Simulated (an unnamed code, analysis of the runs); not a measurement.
# Scatterers in a linear C chain, part 3 of 5

Wanted: T(E), conductance and thermopower of the chain with each of a few defects.

unnamed code; DFT PBEsol, plane waves, PAW; relaxation of a chain's period (the session's first sound run).

So far, conductance of the lead as this run defines it (G₀): step 3 (the perfect wire) 2.00.

**5. Transmission, 16 atoms, spin collinear, defect one C replaced by Cr**

This step: DFT PBEsol, plane waves, PAW; transmission of a junction in a chain (unnamed code).

The cell is now read as a scatterer between two semi-infinite leads, named by two sites one period apart. The scattering states in its self-consistent potential are matched to the leads' states at each energy. One point across is taken, as for a wire in vacuum.

Contents of input.yaml:

```yaml
crystal:
  lattice:
    - [7.5, 0.0, 0.0]
    - [0.0, 7.5, 0.0]
    - [0.0, 0.0, 21.6320740246]
  atoms:
    - { symbol: C, position: [0.5, 0.5, 0.0] }
    - { symbol: C, position: [0.5, 0.5, 0.059223615] }
    - { symbol: C, position: [0.5, 0.5, 0.11844723] }
    - { symbol: C, position: [0.5, 0.5, 0.177670845] }
    - { symbol: C, position: [0.5, 0.5, 0.2367143023] }
    - { symbol: C, position: [0.5, 0.5, 0.2947447443] }
    - { symbol: C, position: [0.5, 0.5, 0.3544271049] }
    - { symbol: C, position: [0.5, 0.5, 0.4125657351] }
    - { symbol: Cr, position: [0.5, 0.5, 0.5], spin: 2.71 }
    - { symbol: C, position: [0.5, 0.5, 0.5874342649] }
    - { symbol: C, position: [0.5, 0.5, 0.6455728951] }
    - { symbol: C, position: [0.5, 0.5, 0.7052552557] }
    - { symbol: C, position: [0.5, 0.5, 0.7632856977] }
    - { symbol: C, position: [0.5, 0.5, 0.822329155] }
    - { symbol: C, position: [0.5, 0.5, 0.88155277] }
    - { symbol: C, position: [0.5, 0.5, 0.940776385] }
magnetization:
  spin_polarized: true
kpoints:
  mp_grid: { grid: [1, 1, 6] }
scf:
  occupations: { method: fermi_dirac, width: 0.05 }
hamiltonian:
  xc: pbesol
output:
  transmission:
    e_range: [-2, 2]
    de: 0.035
    kmesh: [1, 1]
    reduced_basis: true
    leads: [[15, 0]]
  dos: { projected: true, e_range: [-4, 3] }
  write_potential: true
  write_density: true
  volumetric_format: npy
  elf: true
```

Started as:

```bash
> dft run input.yaml --threads 4 --pin off --max-ram 8192MiB --backend cpu --events-out ev --progress --plain --runs-dir out
```

Numbers of over 12 decimals in the logs are rounded to 6 here.

The program printed:

```text
[...]
Crystal: 16 atoms, lattice volume = 1216.804 Å³
Basis set: ecut = 420 eV, 23841 PW (Γ)
Bands: 55, of which v1, the nominal top of the filled ones, is band 37 counted from 1 (36 counted from 0)
Symmetry: 16 space group operations
[...]
k-points: 4 of 6
[...]
Starting moments: Σ|m| = 2.71 μB on 1 of 16 sites
[...]
SCF iter   1: F=—  HF=-7042.936440 eV  |F-HF|=—  |Δ(HF+E_count)|=         —  Δρ=3.61e-2 (↑3.61e-2 ↓3.01e-2)  dr2=7.92e1  dr2_m=4.42e-1  M=1.993 μB ∫|m|=2.540 μB  β_m=0.30  ethr=3.10e-3  ⟨swp⟩=6.2  Hψ=2051  notcnv=0  defer=24
[...]
SCF iter  17: F=-7028.711425 eV  HF=-7028.711425 eV  |F-HF|=7.88e-9  |Δ(HF+E_count)|=   6.00e-9  Δρ=5.82e-7 (↑5.82e-7 ↓2.78e-7)  dr2=1.05e-8  dr2_m=9.58e-10  M=3.763 μB ∫|m|=5.276 μB  ethr=2.70e-11  ⟨swp⟩=27.6  Hψ=3428  notcnv=0
SCF 1 converged in 17 iterations: F = -7028.711425 eV  dr2 = 1.05e-8
[...]
transmission: 56 of 336 steps passed
transmission: 84 of 336 steps passed
[...]
transmission: 336 of 336 steps passed
WARN: The output density's exchange-correlation potential varies sharply where the density is thin. Do not read a vacuum level from v_tot or v_xc, or from such a field of the output density. On a cell that repeats whose density bears no net charge and no dipole along the vacuum's axis use v_es (v_loc + v_h of the components); under efield.dipole_correction with no amplitude use v_es + v_field, which holds any externa [...]
SCF converged after 17 iterations
Magnetization: 3.7630 μB (38.8815 up, 35.1185 down)
Absolute magnetization: 5.2758 μB (∫|ρ↑−ρ↓|, with the PAW one-centre terms)
[...]
Per-site moments (μB) at R_I (Å): [(0.019172, 0.528466), (-0.025349, 0.528466), (0.019198, 0.528466), (-0.026402, 0.526858), (0.018151, 0.517819), (-0.027659, 0.517819), (0.020573, 0.518784), (-0.054763, 0.518784), (2.707557, 0.780196), (-0.054763, 0.518784), (0.020573, 0.518784), (-0.027659, 0.517819), (0.018151, 0.517819), (-0.026402, 0.526858), (0.019198, 0.528466), (-0.025349, 0.528466)]
Free energy (F): -7028.711425 eV
[...]
Internal energy: -7028.642803 eV  (E = F + TS)
E sigma→0 (E₀):  -7028.677114 eV
Entropy (-TS):   -0.068622 eV (-4.289 meV/atom)
Fermi energy:    -3.820348 eV
[...]
--- Band table (eV; the first three rows and the last of 8) ---
  k-point 0 ↑: bands = [... 33 lower, -4.8542, -4.6206, -4.6206, -4.1578, -4.1550, -3.9640, -2.8866, -2.8866, ... 14 higher]
  k-point 1 ↑: bands = [... 33 lower, -5.0375, -4.4132, -4.4132, -4.1578, -4.1550, -3.9640, -3.0707, -3.0707, ... 14 higher]
  k-point 2 ↑: bands = [... 33 lower, -5.2571, -4.1578, -4.1550, -4.1128, -4.1128, -3.9640, -3.3841, -3.3841, ... 14 higher]
  k-point 3 ↓: bands = [... 33 lower, -5.0190, -3.7227, -3.7227, -2.7051, -2.7051, -1.4497, -0.8064, -0.8064, ... 14 higher]
--- Transmission ---
  basis      : 497 plane waves across, 28 finite elements along
  points     : 1, standing for a mesh of 1 x 1
[...]
crystal 0  : C1, at the sites [15, 0], period 1.2811 Å, over 11.53 Å; its Hamiltonian steps by up to 47.3 meV: too much for a lead, lay more layers or, if its atoms are ordered, name the step of that order
[...]
filled         : 40.9 meV under the level at which it is neutral
    channels       : 2.000000e0 up, 2.000000e0 down
[...]
junction   : crystal 0 to crystal 0, 0.11 to 20.46 Å
    transmission   : 1.725289e0 up, 1.641845e-1 down
    error estimate : 1.615724e-4 up, 3.192128e-5 down from the reduction of the transverse basis, at the most 1.777285e-4 at -0.495000 eV
    conductance    : 1.2989e14 S/m² at 300 K (1.2986e14 on every other energy)
    error estimate : 0.0 % from the energy spacing and 0.0 % from band edges of the leads and from resonances (wavevectors taken as independent; lower de), 0.0 % from the reduction of the transverse basis, 1.5 % from the steps of its leads' Hamiltonians or their offsets (lay more layers), 1.6 % from the distance to neutral
    resistance     : 1.1584e-3 Ω µm² beyond half of each lead's own
```

It took 26 s on 4 threads of Intel Xeon 6975P-C (Granite Rapids), shared host; peak memory 2.2 GiB; 94 s of CPU time.

Numbers from this step:

```yaml
energy_at_zero_smearing: -7028.6771 eV
total_moment: 3.763 μB
absolute_moment: 5.276 μB
transmission_at_the_energy_nearest_the_fermi_level_spin_up: 1.725
transmission_at_the_energy_nearest_the_fermi_level_spin_down: 0.1642
channels_at_the_energy_nearest_the_fermi_level_spin_up: 2
channels_at_the_energy_nearest_the_fermi_level_spin_down: 2
step_of_the_lead_s_hamiltonian: 47.3 meV
conductance_of_the_junction: 0.9430 G₀
```

The transmission by energy, zero at the Fermi level:

```tsv
energy (eV)	spin up	spin down
-2.000	0.514	0.0415
-1.790	0.659	0.0503
-1.615	0.802	0.0598
-1.405	1.01	0.0740
-1.195	1.28	0.0905
-0.985	1.57	0.108
-0.810	1.80	0.121
-0.600	1.98	0.134
-0.495	2.00	0.140
-0.390	1.98	0.145
-0.215	1.89	0.153
-0.005	1.73	0.164
0.205	1.56	0.179
0.415	1.43	0.201
0.590	1.33	0.229
0.800	1.25	0.277
1.010	1.18	0.350
1.185	1.14	0.437
1.395	1.10	0.585
1.605	1.07	0.792
1.815	1.05	1.06
```

Table of open channels of the lead by energy, zero at the Fermi level:

```tsv
energy (eV)	spin up	spin down
-2.000	2	2
-1.790	2	2
-1.615	2	2
-1.405	2	2
-1.195	2	2
-0.985	2	2
-0.810	2	2
-0.600	2	2
-0.390	2	2
-0.215	2	2
-0.005	2	2
0.205	2	2
0.415	2	2
0.590	2	2
0.800	2	2
1.010	2	2
1.185	2	2
1.395	2	2
1.605	2	2
1.815	2	2
```

Projected DOS an atom over height of the atomic layer and energy from the Fermi level. Layers: C C C C C C C C Cr C C C C C C C (hydrogen named only where alone); broadened by a Gaussian of 0.15 eV, since few k-points sample the long cell.

Ten even steps from '0' (0.00 states/eV) to '9' (6.13 states/eV), each cell a mean:
```
0000000000000000
0000000010000000
0000000000000000
0000000000000000
0000000000000000
0000000010000000
0000000080000000
0000000090000000
0000000030000000
0000000000000000
1010000101000010
0000000010000000
0000000000000000
0000000000000000
0100101101101001
0000000000000000
0000000000000000
1001001202100100
1001001303100100
0000000000000000
0010001000100010
0120011000110021
```
Columns: height of the atomic layer (Å) from 0 to 20.4 (not evenly spaced); rows upwards: energy from the Fermi level (eV) from -3.98 to 1.47.

Site moment by atom:

```tsv
atom	site moment (μB)
C1	0.02
C2	-0.03
C3	0.02
C4	-0.03
C5	0.02
C6	-0.03
C7	0.02
C8	-0.05
Cr9	2.71
C10	-0.05
C11	0.02
C12	-0.03
C13	0.02
C14	-0.03
C15	0.02
C16	-0.03
```

Spin density in the ca plane at fractional y = 0.500, with atoms of C and Cr within 0.2 Å of it.

Ten even steps from '0' (-0.1 e/Å³) to '9' (3.8 e/Å³), each cell a mean:
```
00000000000000000000000000000000000000000000
00000000000000000000000000000000000000000000
00000000000000000000000000000000000000000000
00000000000000000000000000000000000000000000
00000000000000000000000000000000000000000000
00000000000000000000000000000000000000000000
00000000000000000000000000000000000000000000
00000000000000000000000011000000000000000000
00000000000000000000000144100000000000000000
00000000000000000000000299200000000000000000
00000000000000000000000277200000000000000000
00000000000000000000000022000000000000000000
00000000000000000000000000000000000000000000
00000000000000000000000000000000000000000000
00000000000000000000000000000000000000000000
00000000000000000000000000000000000000000000
00000000000000000000000000000000000000000000
00000000000000000000000000000000000000000000
00000000000000000000000000000000000000000000
00000000000000000000000000000000000000000000
```
Columns run along c (16.0 Å, from fractional 0.09 to 0.83 of the cell), rows up along a (7.5 Å). Atoms in or near the plane, at fractional coordinates: C at (0.12, 0.50), C at (0.18, 0.50), C at (0.24, 0.50), C at (0.29, 0.50), C at (0.35, 0.50), C at (0.41, 0.50), Cr at (0.50, 0.50), C at (0.59, 0.50), C at (0.65, 0.50), C at (0.71, 0.50), C at (0.76, 0.50), C at (0.82, 0.50).

Valence density in the ca plane at fractional y = 0.500, with atoms of C and Cr within 0.2 Å of it. It is the smooth field of the valence electrons, not physical close to the nuclei.

Ten steps, logarithmic in the rise over the least value, from '0' (0 e/Å³) to '9' (17 e/Å³), each cell a mean:
```
00000000000000000000000000000000000000000000
00000000000000000000000000000000000000000000
00000000000000000000000000000000000000000000
00000000000000000000000000000000000000000000
00000000000000000000000000000000000000000000
00000000000000000000000000000000000000000000
11111111111111111111110111101111111111111111
22222222222222222222221244212222222222222222
44444444444444444444433587533444444444444444
55555555555555555555544799744555555555555555
55555555555555555555543699634555555555555555
33333333333333333333332366323333333333333333
11111111111111111111111122111111111111111111
00000000000000000000000000000000000000000000
00000000000000000000000000000000000000000000
00000000000000000000000000000000000000000000
00000000000000000000000000000000000000000000
00000000000000000000000000000000000000000000
00000000000000000000000000000000000000000000
00000000000000000000000000000000000000000000
```
Columns run along c (16.0 Å, from fractional 0.09 to 0.83 of the cell), rows up along a (7.5 Å). Atoms in or near the plane, at fractional coordinates: C at (0.12, 0.50), C at (0.18, 0.50), C at (0.24, 0.50), C at (0.29, 0.50), C at (0.35, 0.50), C at (0.41, 0.50), Cr at (0.50, 0.50), C at (0.59, 0.50), C at (0.65, 0.50), C at (0.71, 0.50), C at (0.76, 0.50), C at (0.82, 0.50).

Electrostatic potential energy in the ca plane at fractional y = 0.500, with atoms of C and Cr within 0.2 Å of it. With pseudopotentials it is smooth inside the atoms' cores, unlike the true potential.

Ten even steps from '0' (-66 eV) to '9' (2 eV), each cell a mean:
```
99999999999999999999999999999999999999999999
99999999999999999999999999999999999999999999
99999999999999999999999999999999999999999999
99999999999999999999999999999999999999999999
99999999999999999999999999999999999999999999
99999999999999999999999999999999999999999999
99999999999999999999999988999999999999999999
98889889888988988998899766799889988988988898
75356346535634653563487533587436535643653564
31013003101200310220066333365002101300210130
52034015203401520340267433476204302510430251
87678678767867876886788644688768867876876787
99999999999999999999999888899999999999999999
99999999999999999999999999999999999999999999
99999999999999999999999999999999999999999999
99999999999999999999999999999999999999999999
99999999999999999999999999999999999999999999
99999999999999999999999999999999999999999999
99999999999999999999999999999999999999999999
99999999999999999999999999999999999999999999
```
Columns run along c (16.0 Å, from fractional 0.09 to 0.83 of the cell; values clipped at the 3rd and 97th percentile), rows up along a (7.5 Å). Atoms in or near the plane, at fractional coordinates: C at (0.12, 0.50), C at (0.18, 0.50), C at (0.24, 0.50), C at (0.29, 0.50), C at (0.35, 0.50), C at (0.41, 0.50), Cr at (0.50, 0.50), C at (0.59, 0.50), C at (0.65, 0.50), C at (0.71, 0.50), C at (0.76, 0.50), C at (0.82, 0.50).

By hand: the program gives 1.2989 × 10^14 S/m² over the cell's cross-section of 56.25 Å² = 5.625 × 10^-19 m², so one cell conducts 7.306 × 10^-5 S. Divided by G0 = 2e²/h = 7.748 × 10^-5 S this is 0.943 G0, a resistance of 13.7 kΩ.

The conductance is 0.943 G₀, with 2 spin-up and 2 spin-down channels open in the lead. The lead's Hamiltonian steps by 47.3 meV, which the program calls too much for a lead.

**6. Landauer integrals, 16 atoms**

This step: Landauer integrals over the computed T(E), interpolated linearly between its energies (analysis of the runs above).

Conductance and thermopower are moments of T(E) over the thermal window; sliding the window along E stands for a gate that leaves T(E) rigid.

Numbers from this step:

| Property | Result |
| --- | --- |
| conductance at 300 K, interpolated from T(E) | 0.9430 G₀ |
| thermopower at 300 K | 2.897 μV/K |
| Lorenz number over L0 | 0.9994 |
| spin polarisation of the transmission | 82.55 % |

T(E) held rigid; rough near sharp steps of T(E). Table of conductance at 300 K by shift of the leads' level:

```tsv
shift of the leads' level (eV)	conductance at 300 K (G₀)
-1.65	0.415
-1.55	0.464
-1.45	0.518
-1.40	0.548
-1.30	0.611
-1.20	0.680
-1.10	0.754
-1.05	0.791
-0.95	0.866
-0.85	0.935
-0.75	0.994
-0.65	1.04
-0.60	1.05
-0.50	1.07
-0.40	1.06
-0.30	1.05
-0.20	1.02
-0.15	0.999
-0.05	0.962
0.05	0.924
0.15	0.889
0.20	0.873
0.30	0.843
0.40	0.817
0.50	0.797
0.60	0.781
0.65	0.774
0.75	0.766
0.85	0.762
0.95	0.763
1.05	0.770
1.10	0.776
1.20	0.791
1.30	0.814
1.40	0.844
1.45	0.862
1.55	0.904
1.65	0.954
```

T(E) held rigid; rough near sharp steps of T(E). Table of thermopower at 300 K by shift of the leads' level:

shift of the leads' level (eV), thermopower at 300 K (μV/K) and a bar from the least value:
```
    -1.65      -8.16 
    -1.55      -8.13 
    -1.40      -8.07 
    -1.30      -7.96 #
    -1.20      -7.71 #
    -1.10      -7.26 ##
    -0.95      -6.15 #####
    -0.85      -5.09 ########
    -0.75      -3.81 ############
    -0.65      -2.42 ################
    -0.50      -0.37 #####################
    -0.40       0.80 ########################
    -0.30       1.73 ###########################
    -0.15       2.59 #############################
    -0.05       2.85 ##############################
     0.05       2.90 ##############################
     0.15       2.79 ##############################
     0.30       2.41 #############################
     0.40       2.07 ############################
     0.50       1.69 ###########################
     0.65       1.05 #########################
     0.75       0.60 ########################
     0.85       0.12 ######################
     0.95      -0.39 #####################
     1.10      -1.20 ###################
     1.20      -1.77 #################
     1.30      -2.36 ################
     1.40      -2.95 ##############
     1.55      -3.74 ############
     1.65      -4.16 ###########
```

The two levels move by half the bias each and T(E) is held rigid. Current from the zero-bias T(E) against bias:

```tsv
bias (V)	current from the zero-bias T(E) (μA)
0.000	0
0.100	7.31
0.200	14.6
0.300	21.9
0.400	29.2
0.500	36.6
0.600	43.9
0.700	51.2
0.800	58.5
0.900	65.8
1.000	73.0
1.100	80.2
1.200	87.3
1.300	94.4
1.400	101
1.500	108
1.600	115
1.700	122
1.800	128
1.900	135
2.000	141
```

By hand, Mott's formula: S = −(π²k²T/3e) d ln T/dE, and π²k²T/3e = 7.33 μV/K × eV at 300 K. The computed T is 1.94 at -0.075 eV and 1.84 at +0.065 eV (both spins added), so d ln T/dE ≈ -0.397 per eV and S ≈ 2.91 μV/K, against 2.90 from the integrals.

The thermopower is 2.90 μV/K. The Lorenz ratio is 1.00, where the Wiedemann-Franz law gives 1. Moving the level by up to 0.1 eV either way gives 2.8 to 2.9 μV/K.

(Continued in part 4 of 5.)

[Logs are printed without paths, hosts, clocks, repeated set-up lines and the standing remarks that a program may print on its own settings, such as how far it seeks lower states.]

[Hosts, paths, dates, database ids (printed as entryN), source tags and the programs' standing remarks are cut or masked in the printed files.]
